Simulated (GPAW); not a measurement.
# 1T-CrSeTe monolayer: dipole along the normal against field, fitted and tested on a withheld row

System: 1T-CrSeTe monolayer, 1 Te, 1 Cr and 1 Se in the cell. Cell as run: a = 3.552, b = 3.552, c = 17.195 Å, angles 90.0, 90.0, 120.0°, 3 atoms. From the study “1T-CrSeTe monolayer in an electric field”.

Method: GPAW, PAW setups; layer in a repeated cell with vacuum, relaxation of atoms and in-plane cell; induced dipole against applied field (GPAW 26.7.0). Settings shared by all rows: cutoff 400 eV. The relaxation of atoms and cell ran in a fully periodic cell without the dipole layer, so the atoms of this polar layer felt a small spurious field. One magnetic start was tried; another order may lie lower. The layer's cell and atoms come from the relaxation; spin-orbit coupling and temperature are left out.

The table, with one value held back:

| field (V/Å) | dipole along the normal (e·Å) |
| --- | --- |
| -0.2 | -0.0936 |
| -0.1 | -0.0594 |
| -0.05 | ? |
| 0 | -0.0252 |
| 0.05 | -0.0080 |
| 0.1 | 0.0091 |
| 0.2 | 0.0434 |
| 0.3 | 0.0778 |

**Question.** Choose a law, fit it, and give the withheld dipole along the normal (field = -0.05 V/Å).

**Law.** In a weak field the induced dipole is proportional to the field, so the points should lie on a straight line whose intercept is the permanent dipole. In symbols, p = c0 + c1 F, with dipole along the normal in e·Å.

**Fit.** Least squares on 7 rows: the means are 0.05 for F and -0.00798571 for the value; the sums about the means are Sxx = 0.175 and Sxy = 0.059985. So c1 = Sxy/Sxx = 0.342771 and c0 = -0.00798571 − c1 × 0.05 = -0.025124.

| field (V/Å) | computed | fit | computed − fit |
| --- | --- | --- | --- |
| -0.2 | -0.0936 | -0.09368 | 0.00008 |
| -0.1 | -0.0594 | -0.05940 | 0.00000 |
| 0 | -0.0252 | -0.02512 | -0.00008 |
| 0.05 | -0.0080 | -0.00799 | -0.00001 |
| 0.1 | 0.0091 | 0.00915 | -0.00005 |
| 0.2 | 0.0434 | 0.04343 | -0.00003 |
| 0.3 | 0.0778 | 0.07771 | 0.00009 |

The slope, 0.343 e Å²/V, is the response of the cell; times 14.40 eV Å it is a polarisability volume α of 4.94 Å³. Over the cell's area of 10.93 Å², 4πα/A = 5.68 Å, which in a slab model is d (1 − 1/ε).

**Prediction.** At field = -0.05 V/Å the law predicts -0.04226 e·Å. The computed value is -0.0423 e·Å, within one unit of its last digit of the prediction. The row lies between fitted rows, so this is an interpolation. The miss is of the size of the rounding of the printed values.

Wall times in the study that this comes from, which may hold more runs than are used here (GPAW, whole script, PBE, spin-polarised, CrTeSe, 3 atoms, k-mesh 9×9, cutoff 400 eV): 8 runs, 32 to 95 s each, on 1 thread of AMD EPYC 7B13 (Zen 3), shared host.

[Hosts, paths, dates, database ids (printed as entryN), source tags and the programs' standing remarks are cut or masked in the printed files.]
